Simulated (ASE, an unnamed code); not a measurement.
# A ladder of settings on Σ7 (111) twist boundary in a Al-Pt solid solution (84 atoms)

One fixed geometry of Σ7 (111) twist boundary in a Al-Pt solid solution (84 atoms) is solved on a ladder of settings. A setting counts as converged where the r.m.s. difference of forces stays under 1 % of the r.m.s. force.

Calculated with the unnamed code; Kohn-Sham DFT, PBE, PAW (set soft_2), plane waves.

Most raw output is cut from this account.

In doubt: the hybrid run may have settled on a false gap or state (step 3), so the values of those runs are not to be relied on; a hybrid run on one k-point (step 3), which bears on gaps, levels and energies.

## 1. Starting point

The cell holds 84 atoms: 73 Al and 11 Pt. Cell: a = 7.545 Å, b = 7.545 Å, c = 28.340 Å, α = 90.0°, β = 90.0°, γ = 120.0°. It derives from Al and Pt. Fcc Al lattice (a = 4.0328 Å, the value set for the mixture); two grains turned against each other by 38.21 deg about [111]; 1 x 1 coincidence cells, 2 lattice periods a grain, two boundaries a cell, upper grain shifted by [0.672, 0.278] of the boundary cell and opened by 0.2 Å, one atom of each pair nearer than 1.854 Å removed; 11 of 84 Al sites given to Pt at random (lattice constant by Vegard's rule between Al and Pt); not relaxed, displaced by a Gaussian of 0.02 Å. Regions: lower grain, 42 atoms (35 Al and 7 Pt); upper grain, 42 atoms (38 Al and 4 Pt).

Limits known from the start: The host structure and its lattice constant were typed by rule, without a check against the phase diagram. The electron count is odd and the run has no spin polarisation. Spin–orbit coupling is left out, which matters for the levels of the heavy elements.

## 2. Plane-wave single point

The first run fixes the reference, at a cutoff of 420 eV.

Input file input.yaml:

```yaml
crystal:
  lattice:
    - [7.54468, 0.0, 0.0]
    - [-3.77234, 6.53388, 0.0]
    - [0.0, 0.0, 28.34006]
  atoms:
    - { symbol: Al, position: [0.85749, 0.57308, 0.00025] }
    - { symbol: Al, position: [0.71691, 0.14552, 0.99924] }
    - { symbol: Al, position: [0.90526, 0.38198, 0.08121] }
    - { symbol: Al, position: [0.95321, 0.18963, 0.16445] }
    - { symbol: Al, position: [0.57443, 0.72131, 0.9996] }
    - { symbol: Al, position: [0.76553, 0.95844, 0.08183] }
    - { symbol: Al, position: [0.43064, 0.28549, 0.00109] }
    - { symbol: Al, position: [0.6191, 0.52279, 0.0823] }
[... 72 atom lines left out ...]
    - { symbol: Al, position: [0.67427, 0.28325, 0.74766] }
    - { symbol: Al, position: [0.72204, 0.51636, 0.8287] }
    - { symbol: Al, position: [0.76366, 0.7545, 0.911] }
    - { symbol: Al, position: [0.91101, 0.46485, 0.9108] }
kpoints:
  mp_grid: { grid: [3, 3, 1] }
hamiltonian:
  xc: pbe
scf:
  occupations: { method: cold, width: 0.15 }
output:
  forces: true
  stress: true
  populations: true
  dos:
    method: { smearing: { sigma: 0.15 } }
    de: 0.1
    projected:
      site_lists:
        Al: [Al]
        Pt: [Pt]
        lower_grain: [0, 1, 2, 3, 4, 5, 6, 7, 8, 9, 10, 11, 12, 13, 14, 15, 16, 17, 18, 19, 20, 21, 22, 23, 24, 25, 26, 27, 28, 29, 30, 31, 32, 33, 34, 35, 36, 37, 38, 39, 40, 41]
        upper_grain: [42, 43, 44, 45, 46, 47, 48, 49, 50, 51, 52, 53, 54, 55, 56, 57, 58, 59, 60, 61, 62, 63, 64, 65, 66, 67, 68, 69, 70, 71, 72, 73, 74, 75, 76, 77, 78, 79, 80, 81, 82, 83]
  eigenvalues: true
  write_density: true
  write_potential: true
  volumetric_format: npy
```

The run is started by

```bash
> dft run input.yaml --threads 4 --pin off --max-ram 8192MiB --backend cpu --events-out ev --progress --plain --runs-dir out
```

The job ended after 4.8 min (4 threads of Arm Neoverse N1, shared host; peak memory 5.7 GiB).

The program notes that it cut back its work space to fit the memory limit.

The run gave:

- free energy: -177006.1423 eV
- free energy per atom: -2107.2160 eV/atom
- SCF cycles: 8
- pressure: -3.745 GPa
- r.m.s. force component: 0.3379 eV/Å
- longest force: 1.69 eV/Å
- Fermi energy: 9.62 eV
- levels partly filled by over 2 per cent: 25
- spilling of the projection: 0.009578

The r.m.s. force component of 0.34 eV/Å and the pressure of -3.7 GPa set the scale for the differences below.

## 3. Functional PBE0 (Γ alone)

PBE0 mixes in a quarter of exact exchange at all ranges. Besides, the k-mesh goes from 3×3×1 to 1×1×1.

This step: Kohn-Sham DFT, PBE0, PAW (set soft_2), plane waves (unnamed code).

Changes to input.yaml since step 2:

```diff
@@ -8,5 +8,5 @@
 kpoints:
-  mp_grid: { grid: [3, 3, 1] }
+  mp_grid: { grid: [1, 1, 1] }
 hamiltonian:
-  xc: pbe
+  xc: pbe0
 scf:
@@ -27,4 +27 @@
   eigenvalues: true
-  write_density: true
-  write_potential: true
-  volumetric_format: npy
```

Wall time 14 min (4 threads); peak memory 3.6 GiB.

The program notes that the gap may close elsewhere in the zone, the gap was narrow in the semilocal warm-up, the exchange threshold is loose for the stress and the SCF threshold is loose for the stress.

Keys that differ from the reference: hamiltonian.xc = "pbe0" and kpoints.mp_grid.grid = [1, 1, 1].

Forces differ from the reference by 227 meV/Å r.m.s., 67 % of their size; the pressure by -1.7 GPa. It took 14 min and 56 cycles; the reference's time can't be set against it, since the two runs asked for unlike analyses. Against the run at Γ alone with the reference's functional, forces differ by 71 meV/Å r.m.s.

## 4. Γ point alone

Dropping to Γ tests how far the cell itself samples the zone.

This step: Kohn-Sham DFT, PBE, PAW (set soft_2), plane waves (unnamed code).

Changes to input.yaml since step 3:

```diff
@@ -10,3 +10,3 @@
 hamiltonian:
-  xc: pbe0
+  xc: pbe
 scf:
@@ -18,3 +18,3 @@
   dos:
-    method: { smearing: { sigma: 0.15 } }
+    method: { smearing: { sigma: 0.08 } }
     de: 0.1
```

Elapsed: 29 s, on 4 threads; peak memory 1.6 GiB; 1.8 min of CPU time.

Forces differ from the reference by 178 meV/Å r.m.s., 53 % of their size, far over a tolerance of 1 %; the energy by +174 meV/atom and the pressure by +0.58 GPa. The setting is coarser than the default on purpose.

## 5. Support functions low

The cell is solved in localised support functions. The level low gives here a grid of 36×36×144 points and a radius of 3.87 Å.

This step: Kohn-Sham DFT, PBE, PAW (set soft_2), localised support functions (low) (unnamed code).

input.yaml, the sections that differ from step 4:

```yaml
kpoints:
  mp_grid: { grid: [3, 3, 1] }
scf:
  occupations: { method: cold, width: 0.15 }
  eigensolver: { kind: { support_functions: { accuracy: low } } }
  mixing: { beta: 0.2 }
  max_iter: 150
output:
  forces: true
  stress: true
  eigenvalues: true
# crystal, hamiltonian: as in step 4
```

Wall time 6.8 min (4 threads); peak memory 2.8 GiB; 25 min of CPU time.

The program notes that the band table was not solved further than the SCF left it and it switched symmetry off.

Keys that differ from the reference: support_functions.accuracy = "low", scf.max_iter = 150 and scf.mixing.beta = 0.2.

Forces differ from the reference by 0.44 meV/Å r.m.s., 0.13 % of their size, well within a tolerance of 1 %; the energy by -0.80 meV/atom. It took 6.8 min and 14 cycles; the reference's time can't be set against it, since the two runs asked for unlike analyses.

## 6. Cutoff 250 eV

A lower cutoff means fewer plane waves; the question is what that does to the forces. It goes from 420 to 250 eV.

This step: Kohn-Sham DFT, PBE, PAW (set soft_2), plane waves (unnamed code).

input.yaml, the sections that differ from step 5:

```yaml
scf:
  occupations: { method: cold, width: 0.15 }
output:
  forces: true
  stress: true
  populations: true
  dos:
    method: { smearing: { sigma: 0.15 } }
    de: 0.1
    projected:
      site_lists:
        Al: [Al]
        Pt: [Pt]
        lower_grain: [0, 1, 2, 3, 4, 5, 6, 7, 8, 9, 10, 11, 12, 13, 14, 15, 16, 17, 18, 19, 20, 21, 22, 23, 24, 25, 26, 27, 28, 29, 30, 31, 32, 33, 34, 35, 36, 37, 38, 39, 40, 41]
        upper_grain: [42, 43, 44, 45, 46, 47, 48, 49, 50, 51, 52, 53, 54, 55, 56, 57, 58, 59, 60, 61, 62, 63, 64, 65, 66, 67, 68, 69, 70, 71, 72, 73, 74, 75, 76, 77, 78, 79, 80, 81, 82, 83]
  eigenvalues: true
basis:
  ecutwfc: "250 eV"
# crystal, kpoints, hamiltonian: as in step 5
```

Run time: 2.1 min. Hardware: 4 threads; peak memory 3.8 GiB.

The program notes that the cutoff lies under the one recommended for these potentials.

Forces differ from the reference by 32 meV/Å r.m.s., 9.5 % of their size, far over a tolerance of 1 %; the energy by +284 meV/atom and the pressure by +2.1 GPa. The setting is coarser than the default on purpose.

## 7. The ladder side by side

Each row is set against the plane-wave reference (Kohn-Sham DFT, PBE, PAW (set soft_2), plane waves; r.m.s. force component 0.338 eV/Å). Energies are set beside the reference only for runs with its functional, potentials and electron count. The program adds a Pulay correction for the finite basis to its stress, so pressure follows the cutoff otherwise than in a code without one. Times are for 4 threads of Arm Neoverse N1, shared host. The reference's time includes the DOS and grids, which some other runs skip.

| run | Δ force, r.m.s. (meV/Å) | share of r.m.s. force (%) | Δ energy (meV/atom) | Δ pressure (GPa) | cycles | time | host memory (GiB) |
| --- | --- | --- | --- | --- | --- | --- | --- |
| reference | - | - | - | - | 8 | 4.8 min | 5.7 |
| functional PBE0 (Γ alone) | 227 | 67.1 | - | -1.66 | 56 | 14 min | 3.6 |
| Γ point alone | 178 | 52.6 | 174 | 0.576 | 10 | 29 s | 1.6 |
| support functions low | 0.436 | 0.129 | -0.803 | 0.0043 | 14 | 6.8 min | 2.8 |
| cutoff 250 eV | 32.0 | 9.48 | 284 | 2.11 | 9 | 2.1 min | 3.8 |

## 8. What the reference run shows

With the settings judged, the reference run is read for its physics.

Neighbours are counted within 3.38 Å (Al-Al), 3.38 Å (Al-Pt), 3.38 Å (Pt-Pt), cutoffs set anew for this text.

Length of the force by element and coordination:

| element | coordination | atoms | mean length of the force (eV/Å) | spread | least | most |
| --- | --- | --- | --- | --- | --- | --- |
| Al | all | 73 | 0.406 | 0.259 | 0.0598 | 1.27 |
| Al | 10 | 4 | 0.665 | 0.126 | 0.539 | 0.855 |
| Al | 11 | 9 | 0.558 | 0.312 | 0.185 | 1.21 |
| Al | 12 | 60 | 0.366 | 0.238 | 0.0598 | 1.27 |
| Pt | all | 11 | 0.933 | 0.454 | 0.213 | 1.69 |
| Pt | 10 | 1 | 1.41 | 0 | 1.41 | 1.41 |
| Pt | 11 | 1 | 0.563 | 0 | 0.563 | 0.563 |
| Pt | 12 | 9 | 0.921 | 0.460 | 0.213 | 1.69 |

Löwdin charges by element and coordination (they lack the spilled electrons, 0.048 e an atom on average):

| element | coordination | atoms | mean charge (e) | spread | least | most |
| --- | --- | --- | --- | --- | --- | --- |
| Al | all | 73 | 0.0105 | 0.0388 | -0.100 | 0.104 |
| Al | 10 | 4 | -0.0159 | 0.0366 | -0.077 | 0.0202 |
| Al | 11 | 9 | -0.0203 | 0.0529 | -0.100 | 0.0308 |
| Al | 12 | 60 | 0.0168 | 0.0331 | -0.0699 | 0.104 |
| Pt | all | 11 | 0.294 | 0.0185 | 0.262 | 0.319 |
| Pt | 10 | 1 | 0.268 | 0 | 0.268 | 0.268 |
| Pt | 11 | 1 | 0.286 | 0 | 0.286 | 0.286 |
| Pt | 12 | 9 | 0.297 | 0.018 | 0.262 | 0.319 |

By region:

| region | atoms | mean length of the force (eV/Å) |
| --- | --- | --- |
| lower grain | 42 | 0.549 |
| upper grain | 42 | 0.401 |

States in the cell by windows of 1 eV, zero at the Fermi level; the larger projections on atomic orbitals stand beside the total:

| from (eV) | to (eV) | total | lower grain | Al p | upper grain | Pt d | Al s |
| --- | --- | --- | --- | --- | --- | --- | --- |
| -14 | -12 | 0.0 | 0.0 | 0.0 | 0.0 | 0.0 | 0.0 |
| -12 | -11 | 0.2 | 0.1 | 0.0 | 0.1 | 0.0 | 0.1 |
| -11 | -10 | 5.3 | 2.5 | 1.8 | 2.8 | 0.0 | 3.1 |
| -10 | -9 | 12.6 | 6.1 | 6.7 | 6.5 | 0.1 | 5.2 |
| -9 | -8 | 15.0 | 7.3 | 8.9 | 7.7 | 0.3 | 5.2 |
| -8 | -7 | 18.5 | 8.9 | 11.0 | 9.5 | 0.7 | 5.8 |
| -7 | -6 | 26.2 | 13.1 | 14.4 | 13.0 | 3.2 | 7.7 |
| -6 | -5 | 33.5 | 17.3 | 15.6 | 16.0 | 8.8 | 7.8 |
| -5 | -4 | 50.3 | 27.7 | 17.3 | 22.3 | 26.3 | 5.5 |
| -4 | -3 | 51.5 | 28.0 | 19.1 | 23.0 | 26.1 | 5.2 |
| -3 | -2 | 48.2 | 27.1 | 19.1 | 20.4 | 20.9 | 6.8 |
| -2 | -1 | 33.6 | 18.0 | 17.3 | 14.9 | 8.6 | 6.2 |
| -1 | 0 | 33.8 | 16.5 | 19.0 | 15.9 | 4.3 | 8.3 |
| 0 | 1 | 35.5 | 16.2 | 19.4 | 17.0 | 3.0 | 9.7 |
| 1 | 2 | 35.2 | 15.7 | 18.5 | 16.4 | 2.1 | 10.4 |
| 2 | 3 | 36.6 | 16.2 | 20.7 | 16.4 | 1.5 | 9.0 |

The stored curve holds about 329 of the 417 electrons; the rest, give or take the few that broadening carries across the Fermi level, lie in deeper levels below its range.

The levels nearest the highest filled one (over half full), pooled over k-points and spins:

| level less the highest filled one (eV) | occupation |
| --- | --- |
| -0.0445 | 1.45 |
| -0.0427 | 1.43 |
| -0.0424 | 1.42 |
| -0.0294 | 1.30 |
| -0.0086 | 1.09 |
| 0 | 1.00 |
| 0.0054 | 0.95 |
| 0.0056 | 0.948 |
| 0.0225 | 0.789 |
| 0.0363 | 0.668 |
| 0.0503 | 0.556 |
| 0.0528 | 0.537 |

Planar average of the electrostatic potential energy along the normal, with the Fermi level as zero, after a running mean with a triangular window 4 Å wide at its base:

| height (Å) | potential energy (eV) |
| --- | --- |
| 0.0 | -5.42 |
| 0.7 | -5.39 |
| 1.6 | -4.96 |
| 2.4 | -4.72 |
| 3.2 | -4.54 |
| 4.0 | -4.60 |
| 4.9 | -4.78 |
| 5.6 | -5.04 |
| 6.5 | -5.59 |
| 7.2 | -5.82 |
| 8.1 | -6.05 |
| 8.9 | -6.51 |
| 9.6 | -6.73 |
| 10.5 | -6.93 |
| 11.2 | -7.30 |
| 12.1 | -6.61 |
| 12.8 | -5.44 |
| 13.7 | -5.25 |
| 14.5 | -5.75 |
| 15.4 | -6.22 |
| 16.1 | -6.69 |
| 17.0 | -6.62 |
| 17.7 | -6.12 |
| 18.6 | -5.87 |
| 19.3 | -5.62 |
| 20.1 | -5.14 |
| 21.0 | -4.83 |
| 21.7 | -4.69 |
| 22.6 | -4.59 |
| 23.3 | -4.69 |
| 24.2 | -4.67 |
| 24.9 | -4.64 |
| 25.8 | -4.47 |
| 26.6 | -4.18 |
| 27.5 | -4.55 |
| 28.2 | -5.33 |

Valence density in the ca plane at fractional y = 0.338, with atoms of Al and Pt within 0.2 Å of it. It is the smooth field of the valence electrons, not physical close to the nuclei.

Values in e/Å³, 11 rows by 16 columns, each cell a mean:
```
0.2 0.2 0.1 0.2 0.2 0.2 0.3 0.3 1.2 5.5 0.7 0.2 0.2 0.2 0.2 0.2
0.2 0.2 0.1 0.2 0.2 0.1 0.2 0.2 1.4 6.4 0.8 0.2 0.1 0.2 0.2 0.2
0.2 0.2 0.2 0.2 0.2 0.2 0.2 0.2 0.3 0.9 0.3 0.2 0.2 0.2 0.2 0.2
0.2 0.1 0.2 0.2 0.1 0.2 0.2 0.2 0.1 0.2 0.2 0.1 0.2 0.2 0.1 0.2
0.2 0.2 0.2 0.2 0.2 0.2 0.2 0.2 0.2 0.2 0.2 0.2 0.2 0.2 0.2 0.2
0.1 0.2 0.2 0.1 0.2 0.2 0.2 0.1 0.2 0.2 0.1 0.2 0.1 0.1 0.2 0.1
0.2 0.2 0.2 0.2 0.2 0.2 0.2 0.2 0.2 0.2 0.2 0.2 0.1 0.2 0.2 0.2
0.2 0.2 0.2 0.2 0.2 0.2 0.2 0.2 0.2 0.2 0.2 0.2 0.2 0.1 0.2 0.2
0.2 0.2 0.2 0.2 0.2 0.2 0.5 0.6 0.2 0.2 0.2 0.2 0.1 0.1 0.2 0.2
0.2 0.2 0.2 0.2 0.2 0.2 1.9 2.7 0.3 0.2 0.2 0.2 0.2 0.2 0.2 0.2
0.2 0.2 0.2 0.2 0.2 0.2 1.2 1.7 0.3 0.6 0.2 0.2 0.2 0.2 0.2 0.2
```
Columns run along c (16.0 Å, from fractional 0.00 to 0.56 of the cell), rows up along a (7.5 Å). Atoms in or near the plane, at fractional coordinates: Al at (0.16, 0.67), Al at (0.41, 0.66).

(Part 1 of 2 ends here.)

[Logs are printed without paths, hosts, clocks, repeated set-up lines and the standing remarks that a program may print on its own settings, such as how far it seeks lower states.]

[Hosts, paths, dates, database ids (printed as entryN), source tags and the programs' standing remarks are cut or masked in the printed files.]
